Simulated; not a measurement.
# Barriers and T(E) in SiC/WS2/NbC, part 2 of 4

Aim: where the metal's Fermi level sits in the semiconductor's gap in SiC/WS2/NbC, and what the stack passes. The semiconductor is SiC zinc blende(111), undoped, with its far face capped by hydrogen, and the metal is NbC rock salt(111), with WS2 3R layers between them (two layers in the relaxed core). After relaxation the nearest pair at the metal is C–S at 2.94 Å, at a slant, too long for a bond. The common net has a side of 3.097 Å, which strains the semiconductor by +0.0 %, the layer between by -2.3 % and the metal by -2.7 %, against typed lattice constants near PBE's. The first steps treat the bulk crystals alone.

PBE+D3(BJ) DFT, plane waves, PAW files (the session's first sound run).

So far: The starting structure; Layer spacing of the electrode, electrode SiC zinc blende(111).

## (3) Layer spacing of the electrode, electrode NbC rock salt(111)

System of this step: NbC. It takes space group R-3m (No. 166, trigonal). Conventional cell: a = 3.097 Å, b = 3.097 Å, c = 7.940 Å, α = 90.00°, β = 90.00°, γ = 120.00°. Nb has 6 C at 2.22 Å nearest. Nearest to C lie 6 Nb at 2.22 Å. Farther neighbours are not listed.

The electrode is held to the junction's net and relaxed along the normal; its spacing is used for the ideal lead layers.

input.yaml reads:

```yaml
crystal:
  lattice:
    - [3.097, 0.0, 0.0]
    - [-1.5485, 2.6820806755, 0.0]
    - [0.0, 0.0, 7.9399398645]
  atoms:
    - { symbol: Nb, position: [0.0, 0.0, 0.0] }
    - { symbol: C, position: [0.3333333333, 0.6666666667, 0.1666666667] }
    - { symbol: Nb, position: [0.6666666667, 0.3333333333, 0.3333333333] }
    - { symbol: C, position: [0.0, 0.0, 0.5] }
    - { symbol: Nb, position: [0.3333333333, 0.6666666667, 0.6666666667] }
    - { symbol: C, position: [0.6666666667, 0.3333333333, 0.8333333333] }
kpoints:
  mp_grid: { grid: [12, 12, 4] }
scf:
  occupations: { method: fermi_dirac, width: 0.1 }
  max_iter: 150
hamiltonian:
  xc: pbe
  dispersion: d3bj
relax:
  f_tol: 0.01
  max_steps: 40
  cell: { fix: [a, b, angles] }
```

Run with:

```
$ dft run input.yaml --threads 4 --pin off --max-ram 16384MiB --backend cpu --events-out ev --progress --plain --runs-dir out
```

Numbers of over 12 decimals in the logs are rounded to 6 here.

What it wrote:

```text
[...]
Crystal: 6 atoms, lattice volume = 65.952 Å³
Basis set: ecut = 420 eV, 1263 PW (Γ), exchange–correlation on 48×48×108 points (8 copies of the dense FFT grid, shifted against one another)
Bands: 32, of which v1, the nominal top of the filled ones, is band 26 counted from 1 (25 counted from 0)
Symmetry: 36 space group operations
[...]
k-points: 69 of 576
[...]
SCF iter   1: F=—  HF=-14415.822503 eV  |F-HF|=—  |Δ(HF+E_count)|=         —  Δρ=3.90e-3  dr2=1.23e-2  ethr=1.77e-3  ⟨swp⟩=5.0  Hψ=8850  notcnv=0
[...]
SCF iter   6: F=-14415.819267 eV  HF=-14415.819267 eV  |F-HF|=8.62e-10  |Δ(HF+E_count)|=   1.38e-8  Δρ=1.98e-6  dr2=2.57e-9  ethr=9.37e-11  ⟨swp⟩=1.8  Hψ=6891  notcnv=0
SCF 1 converged in 6 iterations: F = -14415.819267 eV  dr2 = 2.57e-9
[...]
relax step   1: F+E_penalty+E_count = -14415.81926728 eV  Δ(F+E_penalty+E_count) = +0.000e0 eV  max|allowed force component| = 4.766e-26 eV/Å  Δτ_max = 0.0000 Å  P = +0.782 GPa  Ω = 65.952 Å³  fix = [a, b, alpha, beta, gamma]  reactions: a +6.315, b +6.315 GPa  (6 SCF iters, dr2 threshold 1.00e-7 eV, accepted)
Crystal: 6 atoms, lattice volume = 63.750 Å³
Basis set: ecut = 420 eV, 1225 PW (Γ), exchange–correlation on 48×48×108 points (8 copies of the dense FFT grid, shifted against one another)
[...]
SCF iter   5: F=-14415.832362 eV  HF=-14415.832362 eV  |F-HF|=2.81e-8  |Δ(HF+E_count)|=   1.32e-6  Δρ=2.00e-5  dr2=1.89e-7  ethr=1.18e-9  ⟨swp⟩=4.1  Hψ=7740  notcnv=0
SCF 2 converged in 5 iterations: F = -14415.832362 eV  dr2 = 1.89e-7
relax step   2: F+E_penalty+E_count = -14415.83236216 eV  Δ(F+E_penalty+E_count) = -1.309e-2 eV  max|allowed force component| = 2.040e-26 eV/Å  Δτ_max = 0.0000 Å  P = +12.348 GPa  Ω = 63.750 Å³  energy of the carried Pulay correction = +3.365e-3 eV  fix = [a, b, alpha, beta, gamma]  reactions: a +13.848, b +13.848 GPa  (5 SCF iters, dr2 threshold 6.00e-7 eV, accepted)
Crystal: 6 atoms, lattice volume = 64.798 Å³
[...]
SCF iter   5: F=-14415.859796 eV  HF=-14415.859796 eV  |F-HF|=7.88e-9  |Δ(HF+E_count)|=   3.65e-7  Δρ=7.26e-6  dr2=2.09e-8  ethr=1.18e-9  ⟨swp⟩=4.0  Hψ=6927  notcnv=0
SCF 3 converged in 5 iterations: F = -14415.859796 eV  dr2 = 2.09e-8
relax step   3: F+E_penalty+E_count = -14415.85979554 eV  Δ(F+E_penalty+E_count) = -2.743e-2 eV  max|allowed force component| = 1.009e-26 eV/Å  Δτ_max = 0.0000 Å  P = +6.579 GPa  Ω = 64.798 Å³  energy of the carried Pulay correction = +1.748e-3 eV  fix = [a, b, alpha, beta, gamma]  reactions: a +10.046, b +10.046 GPa  (5 SCF iters, dr2 threshold 6.00e-7 eV, accepted)
[...]
relax step   4: F+E_penalty+E_count = -14415.85990035 eV  Δ(F+E_penalty+E_count) = -1.048e-4 eV  max|allowed force component| = 9.909e-27 eV/Å  Δτ_max = 0.0000 Å  P = +6.786 GPa  Ω = 64.759 Å³  energy of the carried Pulay correction = +1.808e-3 eV  fix = [a, b, alpha, beta, gamma]  reactions: a +10.181, b +10.181 GPa  (3 SCF iters, dr2 threshold 3.18e-7 eV, accepted)
[...]
relax step   5: F+E_penalty+E_count = -14415.85831981 eV  Δ(F+E_penalty+E_count) = +1.581e-3 eV  max|allowed force component| = 1.590e-26 eV/Å  Δτ_max = 0.0000 Å  P = +6.761 GPa  Ω = 64.759 Å³  fix = [a, b, alpha, beta, gamma]  reactions: a +10.170, b +10.170 GPa  stress off target by 5.60e-2 GPa on what of the cell is left free  SCF on the basis re-selected at this cell (its energy is not comparable with the rows above)  (5 SCF iters)
[...]
relax step   6: F+E_penalty+E_count = -14415.85833080 eV  Δ(F+E_penalty+E_count) = -1.099e-5 eV  max|allowed force component| = 2.517e-26 eV/Å  Δτ_max = 0.0000 Å  P = +6.794 GPa  Ω = 64.753 Å³  energy of the carried Pulay correction = +9.904e-6 eV  fix = [a, b, alpha, beta, gamma]  reactions: a +10.191, b +10.191 GPa  (3 SCF iters, dr2 threshold 7.84e-9 eV, accepted)
[...]
SCF iter   4: F=-14415.858330 eV  HF=-14415.858330 eV  |F-HF|=0.00e0  |Δ(HF+E_count)|=    0.00e0  Δρ=1.36e-7  dr2=4.70e-12  ethr=1.00e-12  ⟨swp⟩=3.9  Hψ=6444  notcnv=0
SCF 7 converged in 4 iterations: F = -14415.858330 eV  dr2 = 4.70e-12
relax step   7: F+E_penalty+E_count = -14415.85832971 eV  Δ(F+E_penalty+E_count) = +1.089e-6 eV  max|allowed force component| = 2.362e-26 eV/Å  Δτ_max = 0.0000 Å  P = +6.794 GPa  Ω = 64.753 Å³  fix = [a, b, alpha, beta, gamma]  reactions: a +10.191, b +10.191 GPa  stress off target by 4.95e-5 GPa on what of the cell is left free  SCF on the basis re-selected at this cell (its energy is not comparable with the rows above)  (4 SCF iters)
[...]
SCF converged after 4 iterations
Free energy (F): -14415.858330 eV
[...]
Internal energy: -14415.785015 eV  (E = F + TS)
E sigma→0 (E₀):  -14415.821672 eV
Entropy (-TS):   -0.073315 eV (-12.219 meV/atom)
Fermi energy:    19.522406 eV
[...]
--- Stress (GPa, compression-positive) ---
       10.191154      -0.000000       0.000000
       -0.000000      10.191154      -0.000000
        0.000000      -0.000000       0.000049
  P = ⅓ Tr σ = 6.7941 GPa (67.941 kbar)
--- Relaxed structure (5 steps of the walk, 5 accepted, 2 SCFs on fresh bases) ---
[...]
cell:  # Å, volume = 64.7525 Å³
    - [3.097000, 0, 0]
    - [-1.548500, 2.682081, 0]
    - [0, 0, 7.795495]
  atoms:
    - { symbol: Nb, position: [0, 0, 0] }
    - { symbol: C, position: [0.333333, 0.666667, 0.166667] }
    - { symbol: Nb, position: [0.666667, 0.333333, 0.333333] }
    - { symbol: C, position: [0, 0, 0.500000] }
    - { symbol: Nb, position: [0.333333, 0.666667, 0.666667] }
    - { symbol: C, position: [0.666667, 0.333333, 0.833333] }
```

Wall time 8.3 s (4 threads of Intel Xeon Platinum 8488C (Sapphire Rapids), shared host); peak memory 0.52 GiB.

Relaxation path:

```tsv
step	energy less that of the first step (eV)	largest force component (eV/Å)	pressure (GPa)	volume (Å³)
1	0.0000	0.0000	0.78	65.95
2	-0.0131	0.0000	12.35	63.75
3	-0.0405	0.0000	6.58	64.80
4	-0.0406	0.0000	6.79	64.76
5*	-0.0391	0.0000	6.76	64.76
6	-0.0391	0.0000	6.79	64.75
7*	-0.0391	0.0000	6.79	64.75
```

Relaxation steps marked * repeat the geometry before them on a plane-wave basis chosen anew for their cell, so energy and pressure can jump there.

The run keeps the 36 symmetry operations that it works with, so distortions that break them were not tested.

```tsv
conventional cell, symmetrised	before	after	change
a (Å)	3.097	3.097	-0.0 %
b (Å)	3.097	3.097	-0.0 %
c (Å)	7.940	7.795	-1.8 %
volume (Å³/atom)	10.99	10.79	-1.8 %
```

Final coordinates:

```xyz
6
Lattice="3.0970 0.0000 0.0000 -1.5485 2.6821 0.0000 0.0000 0.0000 7.7955" Properties=species:S:1:pos:R:3 pbc="T T T"
Nb    0.0000    0.0000    0.0000
C     0.0000    1.7881    1.2992
Nb    1.5485    0.8940    2.5985
C     0.0000    0.0000    3.8977
Nb    0.0000    1.7881    5.1970
C     1.5485    0.8940    6.4962
```

This step gave:

| Property | Result |
| --- | --- |
| free energy | -14415.8583 eV |
| Fermi energy | 19.52 eV |
| pressure | 6.794 GPa |

The cell shrank by 1.8 % in volume.

## (4) Relaxing the interfaces

System of this step: SiC/WS2/NbC. The cell holds 18 atoms: 6 C, 3 Si, 4 S, 2 W, 2 Nb and 1 H. Its edges and angles: a = 3.097 Å, b = 3.097 Å, c = 42.090 Å, α = 90.0°, β = 90.0°, γ = 120.0°. Vacuum lies along c.

The bonds at the contact set its dipole, and with it the barrier heights, so the interface is relaxed first in a short slab. The dipole correction removes the field between the unlike outer faces.

input.yaml reads:

```yaml
crystal:
  lattice:
    - [3.097, 0.0, 0.0]
    - [-1.5485, 2.6820806755, 0.0]
    - [0.0, 0.0, 42.0899110345]
  atoms:
    - { symbol: C, position: [0.0, 0.0, 0.1900693017] }
    - { symbol: Si, position: [0.33333333, 0.66666667, 0.2050899272] }
    - { symbol: C, position: [0.33333333, 0.66666667, 0.2501518038] }
    - { symbol: Si, position: [0.66666667, 0.33333333, 0.2651724293] }
    - { symbol: C, position: [0.66666667, 0.33333333, 0.3102343059] }
    - { symbol: Si, position: [0.0, 0.0, 0.3252549314] }
    - { symbol: S, position: [0.0, 0.0, 0.3941550532] }
    - { symbol: W, position: [0.66666667, 0.33333333, 0.4314561537] }
    - { symbol: S, position: [0.0, 0.0, 0.4687572542] }
    - { symbol: S, position: [0.66666667, 0.33333333, 0.5406668067] }
    - { symbol: W, position: [0.33333333, 0.66666667, 0.5779679071] }
    - { symbol: S, position: [0.66666667, 0.33333333, 0.6152690076] }
    - { symbol: C, position: [0.0, 0.0, 0.6841691295] }
    - { symbol: Nb, position: [0.33333333, 0.66666667, 0.7156095217] }
    - { symbol: C, position: [0.66666667, 0.33333333, 0.7470499139] }
    - { symbol: Nb, position: [0.0, 0.0, 0.7784903061] }
    - { symbol: C, position: [0.33333333, 0.66666667, 0.8099306983] }
    - { symbol: H, position: [0.0, 0.0, 0.1639347727] }
kpoints:
  mp_grid: { grid: [8, 8, 1] }
scf:
  occupations: { method: fermi_dirac, width: 0.1 }
  max_iter: 150
hamiltonian:
  xc: pbe
  dispersion: d3bj
efield:
  axis: 3
  dipole_correction: true
relax:
  f_tol: 0.04
  max_steps: 60
output:
  forces: true
```

What it wrote:

```text
[...]
Crystal: 18 atoms, lattice volume = 349.616 Å³
Basis set: ecut = 420 eV, 6777 PW (Γ), exchange–correlation on 48×48×576 points (8 copies of the dense FFT grid, shifted against one another)
Bands: 76, of which v1, the nominal top of the filled ones, is band 58 counted from 1 (57 counted from 0)
Symmetry: 6 space group operations
[...]
k-points: 10 of 64 (time reversal used)
[...]
SCF iter   1: F=—  HF=-36917.647201 eV  |F-HF|=—  |Δ(HF+E_count)|=         —  Δρ=1.29e-2  dr2=5.02e1  ethr=1.77e-3  p=-0.253 e·Å  D=-1.31e-1 V/Å  ΔV_dip=5.51 eV  dr2_dipole=5.71e1  V_vac-E_F(+/−)=6.88/1.37 eV  ⟨swp⟩=8.4  Hψ=3943  notcnv=0  defer=3
efield: sawtooth ramp at fractional position 0.9369 (placed from the atoms, in the widest stretch of the axis that holds none; the zero of the levels goes with the place), width 0.1000; the density the first Hamiltonian is built on has a dipole p = -0.253 e·Å; the dipole correction subtracts the counter field D = -1.31e-1 V/Å, which shifts the + side's vacuum level by +5.51 eV against the − side's; the planar-averaged density in the ramp window peaks in size at 1.4e-4 e/Å³
[...]
SCF iter   2: F=—  HF=-36917.538291 eV  |F-HF|=—  |Δ(HF+E_count)|=   1.09e-1  Δρ=1.43e-2  dr2=6.37e1  ethr=1.77e-3  p=-0.201 e·Å  D=-1.04e-1 V/Å  ΔV_dip=4.39 eV  dr2_dipole=5.55e1  V_vac-E_F(+/−)=6.33/1.95 eV  ⟨swp⟩=3.3  Hψ=1279  notcnv=0  defer=13
[...]
SCF iter  11: F=-36917.157334 eV  HF=-36917.157358 eV  |F-HF|=2.43e-5  |Δ(HF+E_count)|=   2.38e-6  Δρ=2.47e-5  dr2=2.51e-5  ethr=3.48e-8  p=-0.174 e·Å  D=-8.99e-2 V/Å  ΔV_dip=3.78 eV  dr2_dipole=8.69e-7  V_vac-E_F(+/−)=6.57/2.79 eV  ⟨swp⟩=3.9  Hψ=2768  notcnv=0
SCF 1 converged in 11 iterations: F = -36917.157334 eV  dr2 = 2.51e-5
[...]
relax step   1: F+E_penalty+E_count = -36917.15733367 eV  Δ(F+E_penalty+E_count) = +0.000e0 eV  max|allowed force component| = 2.408e0 eV/Å  Δτ_max = 0.0000 Å  (11 SCF iters, dr2 threshold 4.00e-5 eV, accepted)
[...]
SCF iter   1: F=—  HF=-36918.168705 eV  |F-HF|=—  |Δ(HF+E_count)|=         —  Δρ=1.78e-2  dr2=4.93e1  ethr=3.10e-3  p=-0.174 e·Å  D=-8.99e-2 V/Å  ΔV_dip=3.78 eV  dr2_dipole=4.55e1  V_vac-E_F(+/−)=6.77/2.98 eV  ⟨swp⟩=4.2  Hψ=1721  notcnv=0  defer=25
efield: sawtooth ramp at fractional position 0.9369 (handed on by an earlier solve), width 0.1000; the density the first Hamiltonian is built on has a dipole p = -0.174 e·Å; the dipole correction subtracts the counter field D = -8.99e-2 V/Å, which shifts the + side's vacuum level by +3.78 eV against the − side's; the planar-averaged density in the ramp window peaks in size at 3.7e-6 e/Å³
[...]
SCF iter   2: F=—  HF=-36917.930271 eV  |F-HF|=—  |Δ(HF+E_count)|=   2.38e-1  Δρ=7.82e-3  dr2=1.19e1  ethr=3.10e-3  p=-0.236 e·Å  D=-1.22e-1 V/Å  ΔV_dip=5.14 eV  dr2_dipole=1.09e1  V_vac-E_F(+/−)=6.83/1.68 eV  ⟨swp⟩=2.3  Hψ=1105  notcnv=0  defer=33
[...]
SCF iter   9: F=-36917.826232 eV  HF=-36917.826300 eV  |F-HF|=6.83e-5  |Δ(HF+E_count)|=   2.22e-6  Δρ=3.84e-5  dr2=7.26e-5  ethr=8.70e-8  p=-0.194 e·Å  D=-1.00e-1 V/Å  ΔV_dip=4.22 eV  dr2_dipole=3.83e-9  V_vac-E_F(+/−)=6.76/2.54 eV  ⟨swp⟩=3.8  Hψ=2671  notcnv=0
SCF 2 converged in 9 iterations: F = -36917.826232 eV  dr2 = 7.26e-5
relax step   2: F+E_penalty+E_count = -36917.82623180 eV  Δ(F+E_penalty+E_count) = -6.689e-1 eV  max|allowed force component| = 5.516e-1 eV/Å  Δτ_max = 0.1944 Å  (9 SCF iters, dr2 threshold 1.00e-4 eV, accepted)
SCF iter   1: F=—  HF=-36918.257222 eV  |F-HF|=—  |Δ(HF+E_count)|=         —  Δρ=2.03e-2  dr2=1.73e1  ethr=3.10e-3  p=-0.194 e·Å  D=-1.00e-1 V/Å  ΔV_dip=4.22 eV  dr2_dipole=1.28e1  V_vac-E_F(+/−)=6.74/2.51 eV  ⟨swp⟩=5.8  Hψ=2555  notcnv=0  defer=18
[...]
SCF iter  10: F=-36917.966758 eV  HF=-36917.966764 eV  |F-HF|=6.09e-6  |Δ(HF+E_count)|=   4.62e-6  Δρ=2.26e-5  dr2=6.29e-6  ethr=1.65e-8  p=-0.206 e·Å  D=-1.07e-1 V/Å  ΔV_dip=4.49 eV  dr2_dipole=1.08e-6  V_vac-E_F(+/−)=6.82/2.33 eV  ⟨swp⟩=4.1  Hψ=2893  notcnv=0
SCF 3 converged in 10 iterations: F = -36917.966758 eV  dr2 = 6.29e-6
relax step   3: F+E_penalty+E_count = -36917.96675813 eV  Δ(F+E_penalty+E_count) = -1.405e-1 eV  max|allowed force component| = 3.979e-1 eV/Å  Δτ_max = 0.1942 Å  (10 SCF iters, dr2 threshold 1.90e-5 eV, accepted)
[... from here on, the SCF cycles and remarks between the steps are left out ...]
relax step   4: F+E_penalty+E_count = -36918.08679884 eV  Δ(F+E_penalty+E_count) = -1.200e-1 eV  max|allowed force component| = 4.450e-1 eV/Å  Δτ_max = 0.1953 Å  (11 SCF iters, dr2 threshold 9.89e-6 eV, accepted)
relax step   5: F+E_penalty+E_count = -36918.05430718 eV  Δ(F+E_penalty+E_count) = +3.249e-2 eV  max|allowed force component| = 1.107e0 eV/Å  Δτ_max = 0.1949 Å  (12 SCF iters, dr2 threshold 1.00e-4 eV, rejected (line search))
relax step   6: F+E_penalty+E_count = -36918.11893609 eV  Δ(F+E_penalty+E_count) = -3.214e-2 eV  max|allowed force component| = 1.343e-1 eV/Å  Δτ_max = 0.0957 Å  (12 SCF iters, accepted)
relax step   7: F+E_penalty+E_count = -36918.14247236 eV  Δ(F+E_penalty+E_count) = -2.354e-2 eV  max|allowed force component| = 8.175e-2 eV/Å  Δτ_max = 0.0978 Å  (9 SCF iters, dr2 threshold 1.64e-6 eV, accepted)
relax step   8: F+E_penalty+E_count = -36918.16339603 eV  Δ(F+E_penalty+E_count) = -2.092e-2 eV  max|allowed force component| = 1.193e-1 eV/Å  Δτ_max = 0.1473 Å  (11 SCF iters, accepted)
relax step   9: F+E_penalty+E_count = -36918.16782468 eV  Δ(F+E_penalty+E_count) = -4.429e-3 eV  max|allowed force component| = 1.244e-1 eV/Å  Δτ_max = 0.1949 Å  (10 SCF iters, dr2 threshold 5.28e-6 eV, accepted)
relax step  10: F+E_penalty+E_count = -36918.17162281 eV  Δ(F+E_penalty+E_count) = -3.798e-3 eV  max|allowed force component| = 5.487e-2 eV/Å  Δτ_max = 0.0842 Å  (7 SCF iters, dr2 threshold 1.55e-5 eV, accepted)
SCF iter   1: F=—  HF=-36918.175230 eV  |F-HF|=—  |Δ(HF+E_count)|=         —  Δρ=2.02e-3  dr2=3.25e-2  ethr=9.01e-5  p=-0.220 e·Å  D=-1.14e-1 V/Å  ΔV_dip=4.80 eV  dr2_dipole=2.38e-3  V_vac-E_F(+/−)=6.80/2.00 eV  ⟨swp⟩=2.1  Hψ=1516  notcnv=0  defer=31
[...]
SCF iter   9: F=-36918.172335 eV  HF=-36918.172335 eV  |F-HF|=4.58e-8  |Δ(HF+E_count)|=   1.55e-8  Δρ=1.19e-6  dr2=4.06e-8  ethr=8.70e-11  p=-0.220 e·Å  D=-1.14e-1 V/Å  ΔV_dip=4.79 eV  dr2_dipole=1.92e-8  V_vac-E_F(+/−)=6.80/2.01 eV  ⟨swp⟩=4.4  Hψ=2251  notcnv=0
SCF 11 converged in 9 iterations: F = -36918.172335 eV  dr2 = 4.06e-8
relax step  11: F+E_penalty+E_count = -36918.17233472 eV  Δ(F+E_penalty+E_count) = -7.119e-4 eV  max|allowed force component| = 3.099e-2 eV/Å  Δτ_max = 0.0199 Å  (9 SCF iters, accepted)
SCF converged after 9 iterations
Free energy (F): -36918.172335 eV
[...]
Internal energy: -36917.960590 eV  (E = F + TS)
E sigma→0 (E₀):  -36918.066462 eV
Entropy (-TS):   -0.211745 eV (-11.764 meV/atom)
Fermi energy:    6.610733 eV
Dipole field:    D = -0.114054 V/Å  (p = -0.220364 e·Å, saw-weighted, corrected)
Work function:   Φ+ = 6.8068 eV   Φ− = 2.0062 eV
Levels:          The Fermi level and band energies are counted from a zero that moves with the ramp; work functions are not
[...]
--- Forces (eV/Å), atoms counted from 1 ---
  atom   1  C     -0.00000000     0.00000000     0.00252269
  atom   2  Si     0.00000000    -0.00000000     0.00106897
  atom   3  C     -0.00000000     0.00000000     0.00077937
  atom   4  Si     0.00000000    -0.00000000    -0.00240685
  atom   5  C     -0.00000000     0.00000000     0.02271837
  atom   6  Si     0.00000000    -0.00000000    -0.00012784
  atom   7  S     -0.00000000     0.00000000     0.00566172
  atom   8  W     -0.00000000     0.00000000    -0.03099179
  atom   9  S      0.00000000    -0.00000000     0.00065748
  atom  10  S      0.00000000     0.00000000     0.01147326
  atom  11  W      0.00000000    -0.00000000     0.00564629
  atom  12  S      0.00000000    -0.00000000    -0.01630209
  atom  13  C      0.00000000    -0.00000000     0.02307768
  atom  14  Nb     0.00000000    -0.00000000    -0.01366593
  atom  15  C      0.00000000     0.00000000    -0.00317025
  atom  16  Nb    -0.00000000     0.00000000    -0.00036092
  atom  17  C     -0.00000000     0.00000000    -0.00770281
  atom  18  H      0.00000000    -0.00000000     0.00111421
  max |Σ_I F_I| component: 8.45e-6 eV/Å
--- Relaxed structure (11 steps of the walk, 10 accepted, 0 SCFs on fresh bases) ---
  F+E_penalty+E_count = -36918.17233472 eV   max|allowed force component| = 3.099e-2 eV/Å
  atoms:
    - { symbol: C, position: [-9.997831358499938e-18, 1.4391779952674196e-17, 0.206073] }
    - { symbol: Si, position: [0.333333, 0.666667, 0.220095] }
    - { symbol: C, position: [0.333333, 0.666667, 0.265013] }
    - { symbol: Si, position: [0.666667, 0.333333, 0.279320] }
    - { symbol: C, position: [0.666667, 0.333333, 0.324806] }
    - { symbol: Si, position: [-1.1576033864986297e-17, 1.4391779952674177e-17, 0.338121] }
    - { symbol: S, position: [-1.9238702513871933e-17, 1.439177995267415e-17, 0.391785] }
    - { symbol: W, position: [0.666667, 0.333333, 0.431078] }
    - { symbol: S, position: [-1.7763251912471735e-17, 1.4391779952674152e-17, 0.469321] }
    - { symbol: S, position: [0.666667, 0.333333, 0.538016] }
    - { symbol: W, position: [0.333333, 0.666667, 0.575914] }
    - { symbol: S, position: [0.666667, 0.333333, 0.614036] }
    - { symbol: C, position: [-2.5410667582124808e-17, 1.439177995267417e-17, 0.669528] }
    - { symbol: Nb, position: [0.333333, 0.666667, 0.696061] }
    - { symbol: C, position: [0.666667, 0.333333, 0.727897] }
    - { symbol: Nb, position: [-2.7213466973115414e-17, 1.43917799526741e-17, 0.760265] }
    - { symbol: C, position: [0.333333, 0.666667, 0.786291] }
    - { symbol: H, position: [-1.0062704506637337e-17, 1.4391779952674193e-17, 0.179809] }
```

It took 56 s on 4 threads; peak memory 1 GiB; 3.6 min of CPU time.

This run has no spin polarisation although its electron count is odd.

The steps of the relaxation:

```tsv
step	energy less that of the first step (eV)	largest force component (eV/Å)
1	0.0000	2.4083
2	-0.6689	0.5516
3	-0.8094	0.3979
4	-0.9295	0.4450
5	-0.8970	1.1071
6	-0.9616	0.1343
7	-0.9851	0.0817
8	-1.0061	0.1193
9	-1.0105	0.1244
10	-1.0143	0.0549
11	-1.0150	0.0310
```

Relaxation step 5 was tried and not accepted.

The run keeps the 6 symmetry operations that it works with, so distortions that break them were not tested.

The atoms that moved most (Å):

```tsv
atom	dx	dy	dz	length
C17	0.000	0.000	-0.995	0.995
Nb14	0.000	0.000	-0.823	0.823
C15	0.000	0.000	-0.806	0.806
Nb16	0.000	0.000	-0.767	0.767
C1	0.000	0.000	0.674	0.674
H18	0.000	0.000	0.668	0.668
Si2	0.000	0.000	0.632	0.632
C3	0.000	0.000	0.626	0.626
```

Numbers from this step:

* free energy: -36918.1723 eV
* Fermi energy: 6.611 eV
* work function, upper face: 6.807 eV
* work function, lower face: 2.006 eV
* dipole moment: -0.2204 e·Å
* dipole field: -0.1141 V/Å

The largest force component on a free atom ends at 0.031 eV/Å. The work functions of the outer faces are 2.01 and 6.81 eV.

(Part 2 of 4 ends here.)

[Logs are printed without paths, hosts, clocks, repeated set-up lines and the standing remarks that a program may print on its own settings, such as how far it seeks lower states.]

[Hosts, paths, dates, database ids (printed as entryN), source tags and the programs' standing remarks are cut or masked in the printed files.]
